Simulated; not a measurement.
# 1T-BiTeI bilayer, AA: gap against applied field, fitted and tested on a withheld row

System: 1T-BiTeI bilayer, AA, 2 I, 2 Bi and 2 Te in the cell. Cell as run: a = 4.343, b = 4.343, c = 28.692 Å, angles 90.0, 90.0, 120.0°, 6 atoms. From the study “1T-BiTeI bilayer (AA) in a perpendicular field”.

Method: plane-wave DFT, PBE-D3(BJ), built-in PAW; response to a field along the normal, atoms held. Semilocal functionals give gaps that are too small, and excitons are not included. The field series itself is without spin-orbit coupling.

The smaller of the gaps on the path and on the k-mesh, counted as 0 under 0.03 eV.

The table, with one value held back:

```csv
applied field (V/Å),gap (eV)
-0.3,1.0633
-0.1,1.1749
0,?
0.1,1.2744
0.5,1.3709
```

Fit the rows given and predict the gap at applied field = 0 V/Å.

**Law.** A field shifts band edges to first order where they sit on different layers and to second order through mixing, so the gap is fitted as a parabola in the field. In symbols, E_g = c0 + c1 F + c2 F², with gap in eV.

**Fit.** Least squares on 4 rows gives c0 = 1.22864, c1 = 0.455373 and c2 = -0.339318.

```csv
applied field (V/Å),computed,fit,computed − fit
-0.3,1.0633,1.06149,0.00181
-0.1,1.1749,1.17971,-0.00481
0.1,1.2744,1.27078,0.00362
0.5,1.3709,1.37150,-0.00060
```

The linear term is 0.455 eV per V/Å and the quadratic one -0.339 eV per (V/Å)².

**Prediction.** At applied field = 0 V/Å the law predicts 1.22864 eV. The computed value is 1.2264 eV, 0.00224 below the prediction (0.2 % of it). The row lies between fitted rows, so this is an interpolation.

Measured cost of this study's runs, whether or not they are used above (PBE-D3(BJ), BiTeI, 6 atoms, k-mesh 12×12×1, cutoff 420 eV), all on 4 threads of Arm Neoverse V1, shared host:

| run | runs | wall time |
| --- | --- | --- |
| SCF, bands and DOS | 2 | 52 to 57 s each |
| SCF and bands | 3 | 44 to 47 s each |

[Logs are printed without paths, hosts, clocks, repeated set-up lines and the standing remarks that a program may print on its own settings, such as how far it seeks lower states.]

[Hosts, paths, dates, database ids (printed as entryN), source tags and the programs' standing remarks are cut or masked in the printed files.]

[Maps of the electrostatic potential energy from the program leave out the sawtooth potential of an applied field or a dipole correction, so their vacuum need not be flat; planar profiles and work functions include it.]
